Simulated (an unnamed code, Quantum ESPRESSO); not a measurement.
# The work function of Ir(110), 7 layers, level by level, part 3 of 6

Aim: the work function of each face of Ir(110), 7 layers, and how it moves with functional, pseudopotentials and boundary condition.

Quantum ESPRESSO 7.5; plane-wave DFT, PBE, GBRV ultrasoft pseudopotentials; cross-check by the unnamed code with PAW datasets.

So far. Step 5 (Macroscopic average): Where the running mean is not flat inside, average.x's window, rounded to the grid, doesn't match the spacings there. Step 6 (Valence density): The density integrates to 105.000 electrons, as the 105 of the input ask.

### 7. Projected density of states

projwfc.x splits the states by atom and orbital; the spilling says how much the atomic basis misses.

File pdos.in:

```
&projwfc
  prefix = 'scf'
  outdir = './out'
  filpdos = 'pdos'
  Emin = -1.27
  Emax = 10.73
  DeltaE = 0.1
  ngauss = 0
  degauss = 0.01
/
```

On the command line:

```sh
$ OMP_NUM_THREADS=1 mpirun -n 8 projwfc.x -in pdos.in > pdos.out
```

The log of the run:

```text
[banner, memory and clock lines left out]
Program PROJWFC v.7.5 starts

          URL

     ./out/scf.save/

     IMPORTANT: XC functional enforced from input :
     Exchange-correlation= PBE
                           (   1   4   3   4   0   0   0)
     Any further DFT definition will be discarded
     Please, verify this is what you really want

     negative rho (up, down):  2.157E+00 0.000E+00

     Gaussian broadening (read from input): ngauss,degauss=   0    0.010000

     Calling projwave ....
     one sub-group per band group will be used

     linear algebra parallelized on   4 procs

  Problem Sizes
  natomwfc =           84
  nx       =           42
  nbnd     =           64
  nkstot   =           30
  npwx     =          950
  nkb      =          147

     Atomic states used for projection
     (read from pseudopotential files):

     state #   1: atom   1 (Ir ), wfc  1 (l=1 m= 1)
     state #   2: atom   1 (Ir ), wfc  1 (l=1 m= 2)
     state #   3: atom   1 (Ir ), wfc  1 (l=1 m= 3)
     state #   4: atom   1 (Ir ), wfc  2 (l=2 m= 1)
     state #   5: atom   1 (Ir ), wfc  2 (l=2 m= 2)
     state #   6: atom   1 (Ir ), wfc  2 (l=2 m= 3)
     state #   7: atom   1 (Ir ), wfc  2 (l=2 m= 4)
     state #   8: atom   1 (Ir ), wfc  2 (l=2 m= 5)
     state #   9: atom   1 (Ir ), wfc  3 (l=0 m= 1)
     state #  10: atom   1 (Ir ), wfc  4 (l=1 m= 1)
     state #  11: atom   1 (Ir ), wfc  4 (l=1 m= 2)
     state #  12: atom   1 (Ir ), wfc  4 (l=1 m= 3)
     state #  13: atom   2 (Ir ), wfc  1 (l=1 m= 1)
     state #  14: atom   2 (Ir ), wfc  1 (l=1 m= 2)
     state #  15: atom   2 (Ir ), wfc  1 (l=1 m= 3)
     state #  16: atom   2 (Ir ), wfc  2 (l=2 m= 1)
     state #  17: atom   2 (Ir ), wfc  2 (l=2 m= 2)
     state #  18: atom   2 (Ir ), wfc  2 (l=2 m= 3)
     state #  19: atom   2 (Ir ), wfc  2 (l=2 m= 4)
     state #  20: atom   2 (Ir ), wfc  2 (l=2 m= 5)
     state #  21: atom   2 (Ir ), wfc  3 (l=0 m= 1)
     state #  22: atom   2 (Ir ), wfc  4 (l=1 m= 1)
     state #  23: atom   2 (Ir ), wfc  4 (l=1 m= 2)
     state #  24: atom   2 (Ir ), wfc  4 (l=1 m= 3)
     state #  25: atom   3 (Ir ), wfc  1 (l=1 m= 1)
     state #  26: atom   3 (Ir ), wfc  1 (l=1 m= 2)
     state #  27: atom   3 (Ir ), wfc  1 (l=1 m= 3)
     state #  28: atom   3 (Ir ), wfc  2 (l=2 m= 1)
     state #  29: atom   3 (Ir ), wfc  2 (l=2 m= 2)
     state #  30: atom   3 (Ir ), wfc  2 (l=2 m= 3)
     state #  31: atom   3 (Ir ), wfc  2 (l=2 m= 4)
     state #  32: atom   3 (Ir ), wfc  2 (l=2 m= 5)
     state #  33: atom   3 (Ir ), wfc  3 (l=0 m= 1)
     state #  34: atom   3 (Ir ), wfc  4 (l=1 m= 1)
     state #  35: atom   3 (Ir ), wfc  4 (l=1 m= 2)
     state #  36: atom   3 (Ir ), wfc  4 (l=1 m= 3)
     state #  37: atom   4 (Ir ), wfc  1 (l=1 m= 1)
     state #  38: atom   4 (Ir ), wfc  1 (l=1 m= 2)
     state #  39: atom   4 (Ir ), wfc  1 (l=1 m= 3)
     state #  40: atom   4 (Ir ), wfc  2 (l=2 m= 1)
     state #  41: atom   4 (Ir ), wfc  2 (l=2 m= 2)
     state #  42: atom   4 (Ir ), wfc  2 (l=2 m= 3)
     state #  43: atom   4 (Ir ), wfc  2 (l=2 m= 4)
     state #  44: atom   4 (Ir ), wfc  2 (l=2 m= 5)
     state #  45: atom   4 (Ir ), wfc  3 (l=0 m= 1)
     state #  46: atom   4 (Ir ), wfc  4 (l=1 m= 1)
     state #  47: atom   4 (Ir ), wfc  4 (l=1 m= 2)
     state #  48: atom   4 (Ir ), wfc  4 (l=1 m= 3)
     state #  49: atom   5 (Ir ), wfc  1 (l=1 m= 1)
     state #  50: atom   5 (Ir ), wfc  1 (l=1 m= 2)
     state #  51: atom   5 (Ir ), wfc  1 (l=1 m= 3)
     state #  52: atom   5 (Ir ), wfc  2 (l=2 m= 1)
     state #  53: atom   5 (Ir ), wfc  2 (l=2 m= 2)
     state #  54: atom   5 (Ir ), wfc  2 (l=2 m= 3)
     state #  55: atom   5 (Ir ), wfc  2 (l=2 m= 4)
     state #  56: atom   5 (Ir ), wfc  2 (l=2 m= 5)
     state #  57: atom   5 (Ir ), wfc  3 (l=0 m= 1)
     state #  58: atom   5 (Ir ), wfc  4 (l=1 m= 1)
     state #  59: atom   5 (Ir ), wfc  4 (l=1 m= 2)
     state #  60: atom   5 (Ir ), wfc  4 (l=1 m= 3)
     state #  61: atom   6 (Ir ), wfc  1 (l=1 m= 1)
     state #  62: atom   6 (Ir ), wfc  1 (l=1 m= 2)
     state #  63: atom   6 (Ir ), wfc  1 (l=1 m= 3)
     state #  64: atom   6 (Ir ), wfc  2 (l=2 m= 1)
     state #  65: atom   6 (Ir ), wfc  2 (l=2 m= 2)
     state #  66: atom   6 (Ir ), wfc  2 (l=2 m= 3)
     state #  67: atom   6 (Ir ), wfc  2 (l=2 m= 4)
     state #  68: atom   6 (Ir ), wfc  2 (l=2 m= 5)
     state #  69: atom   6 (Ir ), wfc  3 (l=0 m= 1)
     state #  70: atom   6 (Ir ), wfc  4 (l=1 m= 1)
     state #  71: atom   6 (Ir ), wfc  4 (l=1 m= 2)
     state #  72: atom   6 (Ir ), wfc  4 (l=1 m= 3)
     state #  73: atom   7 (Ir ), wfc  1 (l=1 m= 1)
     state #  74: atom   7 (Ir ), wfc  1 (l=1 m= 2)
     state #  75: atom   7 (Ir ), wfc  1 (l=1 m= 3)
     state #  76: atom   7 (Ir ), wfc  2 (l=2 m= 1)
     state #  77: atom   7 (Ir ), wfc  2 (l=2 m= 2)
     state #  78: atom   7 (Ir ), wfc  2 (l=2 m= 3)
     state #  79: atom   7 (Ir ), wfc  2 (l=2 m= 4)
     state #  80: atom   7 (Ir ), wfc  2 (l=2 m= 5)
     state #  81: atom   7 (Ir ), wfc  3 (l=0 m= 1)
     state #  82: atom   7 (Ir ), wfc  4 (l=1 m= 1)
     state #  83: atom   7 (Ir ), wfc  4 (l=1 m= 2)
     state #  84: atom   7 (Ir ), wfc  4 (l=1 m= 3)

[... projections of each state ...]
Lowdin Charges:

     Atom #   1: total charge =  14.9247, s =  0.4282,
     Atom #   1: total charge =  14.9247, p =  6.7730, pz=  2.1700, px=  2.2605, py=  2.3425,
     Atom #   1: total charge =  14.9247, d =  7.7236, dz2=  1.5514, dxz=  1.6034, dyz=  1.6139, dx2-y2=  1.5032, dxy=  1.4517,
     Atom #   2: total charge =  15.0420, s =  0.3639,
     Atom #   2: total charge =  15.0420, p =  7.0522, pz=  2.3493, px=  2.3513, py=  2.3516,
     Atom #   2: total charge =  15.0420, d =  7.6259, dz2=  1.5840, dxz=  1.4670, dyz=  1.5978, dx2-y2=  1.5505, dxy=  1.4267,
     Atom #   3: total charge =  14.9918, s =  0.3293,
     Atom #   3: total charge =  14.9918, p =  7.0115, pz=  2.3453, px=  2.3285, py=  2.3378,
     Atom #   3: total charge =  14.9918, d =  7.6509, dz2=  1.4398, dxz=  1.4999, dyz=  1.6284, dx2-y2=  1.5842, dxy=  1.4986,
     Atom #   4: total charge =  14.9831, s =  0.3240,
     Atom #   4: total charge =  14.9831, p =  7.0008, pz=  2.3296, px=  2.3334, py=  2.3379,
     Atom #   4: total charge =  14.9831, d =  7.6583, dz2=  1.5283, dxz=  1.4544, dyz=  1.6245, dx2-y2=  1.5976, dxy=  1.4535,
     Atom #   5: total charge =  14.9918, s =  0.3293,
     Atom #   5: total charge =  14.9918, p =  7.0115, pz=  2.3453, px=  2.3285, py=  2.3378,
     Atom #   5: total charge =  14.9918, d =  7.6509, dz2=  1.4398, dxz=  1.4999, dyz=  1.6284, dx2-y2=  1.5842, dxy=  1.4986,
     Atom #   6: total charge =  15.0420, s =  0.3639,
     Atom #   6: total charge =  15.0420, p =  7.0522, pz=  2.3493, px=  2.3513, py=  2.3516,
     Atom #   6: total charge =  15.0420, d =  7.6259, dz2=  1.5840, dxz=  1.4670, dyz=  1.5978, dx2-y2=  1.5505, dxy=  1.4267,
     Atom #   7: total charge =  14.9247, s =  0.4282,
     Atom #   7: total charge =  14.9247, p =  6.7730, pz=  2.1700, px=  2.2605, py=  2.3425,
     Atom #   7: total charge =  14.9247, d =  7.7236, dz2=  1.5514, dxz=  1.6034, dyz=  1.6139, dx2-y2=  1.5032, dxy=  1.4517,
     Spilling Parameter:   0.0010
```

This step gave:

```
spilling of the projection : 0.001
```

Projected DOS an atom over height of the atomic layer and energy from the Fermi level. Columns are the atomic layers from the bottom up.

Ten even steps from '_' (0.12 states/eV) to '@' (1.97 states/eV), each cell a mean:
```
++++**++**++++
%%**##**##**%%
##**==++==**##
@@++--**--++@@
%%--======--%%
**++++==++++**
##++++++++++##
%%====--====%%
%%++==--==++%%
****++++++****
######@@######
**##%%%%%%##**
++**********++
**##******##**
**##==++==##**
--**======**--
::++======++::
--****++****--
::++**++**++::
..--++++++--..
__::------::__
______..______
```
Columns: height of the atomic layer (Å) from 8.06 to 16.1 (not evenly spaced); rows upwards: energy from the Fermi level (eV) from -8 to 1.2.

The atomic orbitals miss 0.1 % of the occupied states; for empty states the projections can miss much more.

### 8. SCF with pw.x: open boundaries by the effective screening medium

Open boundaries by another road: assume_isolated = 'esm' with bc1, the slab centred on z = 0.

File esm.in:

```
&control
  prefix = 'esm'
  outdir = './out'
  pseudo_dir = './pseudo'
  calculation = 'scf'
  tprnfor = .true.
/
&system
  ibrav = 0
  nat = 7
  ntyp = 1
  ecutwfc = 40
  ecutrho = 200
  occupations = 'smearing'
  smearing = 'mv'
  degauss = 0.02
  assume_isolated = 'esm'
  esm_bc = 'bc1'
/
&electrons
  conv_thr = 1e-07
  mixing_beta = 0.4
  electron_maxstep = 120
  mixing_mode = 'local-TF'
/
ATOMIC_SPECIES
  Ir  192.2170  ir_pbe_v1.2.uspp.F.UPF
CELL_PARAMETERS angstrom
  3.84000000000000 0.00000000000000 0.00000000000000
  0.00000000000000 2.71529003975634 0.00000000000000
  0.00000000000000 0.00000000000000 24.14587011926903
ATOMIC_POSITIONS crystal
  Ir  0.000000000000 0.000000000000 -0.166007773600
  Ir  0.500000000000 0.500000000000 -0.116070864400
  Ir  0.000000000000 0.000000000000 -0.056226800400
  Ir  0.500000000000 0.500000000000 0.000000000000
  Ir  0.000000000000 0.000000000000 0.056226800400
  Ir  0.500000000000 0.500000000000 0.116070864400
  Ir  0.000000000000 0.000000000000 0.166007773600
K_POINTS automatic
  8 10 1 0 0 0
```

On the command line:

```sh
$ OMP_NUM_THREADS=1 mpirun -n 8 pw.x -nk 4 -in esm.in > esm.out
```

The log of the run:

```text
[banner, memory and clock lines left out]
Program PWSCF v.7.5 starts
[citation notice left out]

[...]
Message from routine setup:
[...]
bravais-lattice index     =            0
     lattice parameter (alat)  =       7.2565  a.u.
     unit-cell volume          =    1698.9747 (a.u.)^3
     number of atoms/cell      =            7
     number of atomic types    =            1
     number of electrons       =       105.00
     number of Kohn-Sham states=           64
     kinetic-energy cutoff     =      40.0000  Ry
     charge density cutoff     =     200.0000  Ry
     scf convergence threshold =      1.0E-07
     mixing beta               =       0.4000
     number of iterations used =            8  local-TF  mixing
     Exchange-correlation= SLA  PW   PBE  PBE
                           (   1   4   3   4   0   0   0)

     Effective Screening Medium Method
     Boundary Conditions: Vacuum-Slab-Vacuum
     total charge in unit cell        =   0.0000
     grid points for fit at edges     =        4

[...]
PseudoPot. # 1 for Ir read from file:
     ./pseudo/ir_pbe_v1.2.uspp.F.UPF
     Pseudo is Ultrasoft + core correction, Zval = 15.0
     Generated by new atomic code, or converted to UPF format
     Using radial grid of  983 points,  7 beta functions with:
                l(1) =   0
                l(2) =   0
                l(3) =   1
                l(4) =   1
                l(5) =   1
                l(6) =   2
                l(7) =   2
     Q(r) pseudized with  8 coefficients,  rinner =    1.400   1.400   1.400
                                                       1.400   1.400

     atomic species   valence    mass     pseudopotential
     Ir               15.00   192.21700     Ir( 1.00)

      8 Sym. Ops., with inversion, found

[...]
number of k points=    30  Marzari-Vanderbilt smearing, width (Ry)=  0.0200
[...]
Dense  grid:    81135 G-vectors     FFT dimensions: (  36,  24, 216)

     Smooth grid:    58083 G-vectors     FFT dimensions: (  30,  24, 192)

     Initial potential from superposition of free atoms

     starting charge     101.4998, renormalised to     105.0000

     negative rho (up, down):  2.554E+00 0.000E+00
     Starting wfcs are   84 randomized atomic wfcs

     Self-consistent Calculation

     iteration #  1     ecut=    40.00 Ry     beta= 0.40
     Davidson diagonalization with overlap
     ethr =  1.00E-02,  avg # of iterations =  3.1

     negative rho (up, down):  2.334E+00 0.000E+00

     total energy              =   -1272.57059296 Ry
     estimated scf accuracy    <       9.14005148 Ry

     iteration #  2     ecut=    40.00 Ry     beta= 0.40
[...]
negative rho (up, down):  2.122E+00 0.000E+00

[...]
total energy              =   -1271.71980169 Ry
     estimated scf accuracy    <       3.23366219 Ry

     iteration #  3     ecut=    40.00 Ry     beta= 0.40
[...]
negative rho (up, down):  2.117E+00 0.000E+00

[...]
total energy              =   -1271.83372378 Ry
     estimated scf accuracy    <       0.39519440 Ry

     iteration #  4     ecut=    40.00 Ry     beta= 0.40
[...]
c_bands:  2 eigenvalues not converged
     c_bands:  3 eigenvalues not converged
     c_bands:  4 eigenvalues not converged
[...]
negative rho (up, down):  2.154E+00 0.000E+00

[...]
total energy              =   -1272.13391319 Ry
     estimated scf accuracy    <       0.13599036 Ry

     iteration #  5     ecut=    40.00 Ry     beta= 0.40
[...]
c_bands:  1 eigenvalues not converged
     c_bands:  1 eigenvalues not converged
     c_bands:  4 eigenvalues not converged
     c_bands:  2 eigenvalues not converged
     c_bands:  2 eigenvalues not converged
     c_bands:  3 eigenvalues not converged
[...]
negative rho (up, down):  2.218E+00 0.000E+00

[...]
total energy              =   -1272.14827131 Ry
     estimated scf accuracy    <       0.09632618 Ry

     iteration #  6     ecut=    40.00 Ry     beta= 0.40
[...]
c_bands:  1 eigenvalues not converged
[...]
negative rho (up, down):  2.257E+00 0.000E+00

[...]
total energy              =   -1272.15207294 Ry
     estimated scf accuracy    <       0.01907304 Ry

[...]
iteration # 16     ecut=    40.00 Ry     beta= 0.40
[...]
c_bands:  1 eigenvalues not converged
[...]
negative rho (up, down):  2.157E+00 0.000E+00

[...]
total energy              =   -1272.17772119 Ry
     estimated scf accuracy    <       0.00000183 Ry

     iteration # 17     ecut=    40.00 Ry     beta= 0.40
[...]
negative rho (up, down):  2.157E+00 0.000E+00

[...]
total energy              =   -1272.17783714 Ry
     estimated scf accuracy    <       0.00000118 Ry

     iteration # 18     ecut=    40.00 Ry     beta= 0.40
[...]
negative rho (up, down):  2.157E+00 0.000E+00

[...]
total energy              =   -1272.17789983 Ry
     estimated scf accuracy    <       0.00000019 Ry

     iteration # 19     ecut=    40.00 Ry     beta= 0.40
[...]
negative rho (up, down):  2.157E+00 0.000E+00

[...]
End of self-consistent calculation

          k = 0.0000 0.0000 0.0000 (  7239 PWs)   bands (ev):

   -54.9162 -54.8498 -54.7888 -54.6926 -54.6635 -54.5861 -54.5085 -54.4798
   -54.4777 -54.4691 -54.4127 -54.3562 -54.3164 -54.2685 -54.2580 -53.8801
   -53.8799 -53.8453 -53.8363 -53.8128 -53.8128 -15.3534 -14.0719 -12.4875
   -12.3418 -11.7837 -11.7195 -11.0750 -11.0346 -10.2692  -9.7706  -9.4575
    -9.3941  -9.0955  -9.0936  -8.6543  -8.5413  -8.5142  -8.0725  -8.0313
    -8.0029  -7.9170  -7.3346  -7.1821  -6.9437  -6.6867  -6.5055  -6.3324
    -6.1664  -6.1533  -6.0148  -5.8340  -5.5145  -5.0586  -4.6370  -4.6223
    -4.4332  -4.3336  -3.8308  -3.5165  -2.7978  -1.7173  -0.6134  -0.4667

          k = 0.0000 0.1414 0.0000 (  7263 PWs)   bands (ev):

   -54.8975 -54.8351 -54.7938 -54.6829 -54.6680 -54.5919 -54.5478 -54.4982
   -54.4792 -54.4773 -54.4429 -54.3704 -54.3339 -54.3002 -54.2783 -53.8839
   -53.8839 -53.8519 -53.8515 -53.8393 -53.8314 -15.0626 -13.8046 -12.2780
   -12.0695 -11.5531 -11.5080 -10.8820 -10.7380 -10.0891 -10.0409  -9.7877
    -9.5183  -9.3656  -9.3605  -9.0796  -8.5116  -8.4536  -8.3175  -8.0999
    -7.7662  -7.7562  -7.3167  -7.1164  -6.9745  -6.7620  -6.5064  -6.4349
    -6.2031  -6.0410  -5.7075  -5.6763  -5.5113  -5.0149  -4.9919  -4.6316
    -4.5227  -4.3159  -4.1700  -3.5685  -2.6536  -0.4346  -0.2540   0.7836

[...]
the Fermi energy is    -4.9999 ev

!    total energy              =   -1272.17792859 Ry
     estimated scf accuracy    <       0.00000004 Ry
     smearing contrib. (-TS)   =      -0.00089008 Ry
     internal energy E=F+TS    =   -1272.17703851 Ry

     The total energy is F=E-TS. E is the sum of the following terms:
     one-electron contribution =   22185.92586988 Ry
     hartree contribution      =  -11107.82227470 Ry
     xc contribution           =    -352.52823253 Ry
     ewald contribution        =  -11997.75240116 Ry

     convergence has been achieved in  19 iterations

     negative rho (up, down):  2.157E+00 0.000E+00

     Forces acting on atoms (cartesian axes, Ry/au):

     atom    1 type  1   force =     0.00000000    0.00000000   -0.00051581
     atom    2 type  1   force =     0.00000000    0.00000000   -0.00064564
     atom    3 type  1   force =     0.00000000    0.00000000    0.01392490
     atom    4 type  1   force =     0.00000000    0.00000000    0.00000000
     atom    5 type  1   force =     0.00000000    0.00000000   -0.01392490
     atom    6 type  1   force =     0.00000000    0.00000000    0.00064564
     atom    7 type  1   force =     0.00000000    0.00000000    0.00051581

     Total force =     0.019727     Total SCF correction =     0.001338

[...]
```

Read from the output:

| Quantity | Value |
| --- | --- |
| Fermi energy | -5.000 eV |
| vacuum line at the lower end of the cell, over the Fermi level | 5.000 eV |
| vacuum line at the upper end of the cell, over the Fermi level | 5.000 eV |

The potential energy, planar mean oscillates, so the rows of the table below give means over windows of 1.35 Å about each position, cut where the curve ends. Its maxima inside the range that stand out by 2 % of the span (Å: eV): -3.5: -14.5, -2.1: -9.51, -0.7: -11.3, 0.7: -11.3, 2.1: -9.51, 3.5: -14.5. Its minima: -3.9: -16.1, -2.9: -16.8, -1.3: -16.2, 0.0: -16.4, 1.3: -16.2, 2.9: -16.8, 3.9: -16.1.

Electrostatic potential energy of an electron; zero at the Fermi level. Potential energy, planar mean against z; means over each step:

```
 z (Å)  potential energy, planar mean (eV)
-11.39                                5.00
-10.04                                5.00
 -8.70                                5.00
 -7.35                                4.99
 -6.00                                4.61
 -4.65                               -5.36
 -3.30                               -15.7
 -1.95                               -13.0
 -0.60                               -14.1
  0.75                               -14.0
  2.10                               -13.0
  3.45                               -15.6
  4.80                               -3.07
  6.15                                4.75
  7.50                                4.99
  8.85                                5.00
 10.20                                5.00
 11.55                                5.00
```

The vacuum levels are read from the outermost 0.7 Å of the cell on either side.

The run needed 19 iterations to bring the estimated error under 1e-07 Ry; the largest force on any atom, held or free, is 0.36 eV/Å.

The upper level is 5.000 eV against 5.000 eV from the periodic run.

(Part 3 of 6 ends here.)

[Logs are printed without paths, hosts, clocks, repeated set-up lines and the standing remarks that a program may print on its own settings, such as how far it seeks lower states.]

[Hosts, paths, dates, database ids (printed as entryN), source tags and the programs' standing remarks are cut or masked in the printed files.]

[Maps of the electrostatic potential energy from the unnamed code leave out the sawtooth potential of an applied field or a dipole correction, so their vacuum need not be flat; planar profiles and work functions include it.]
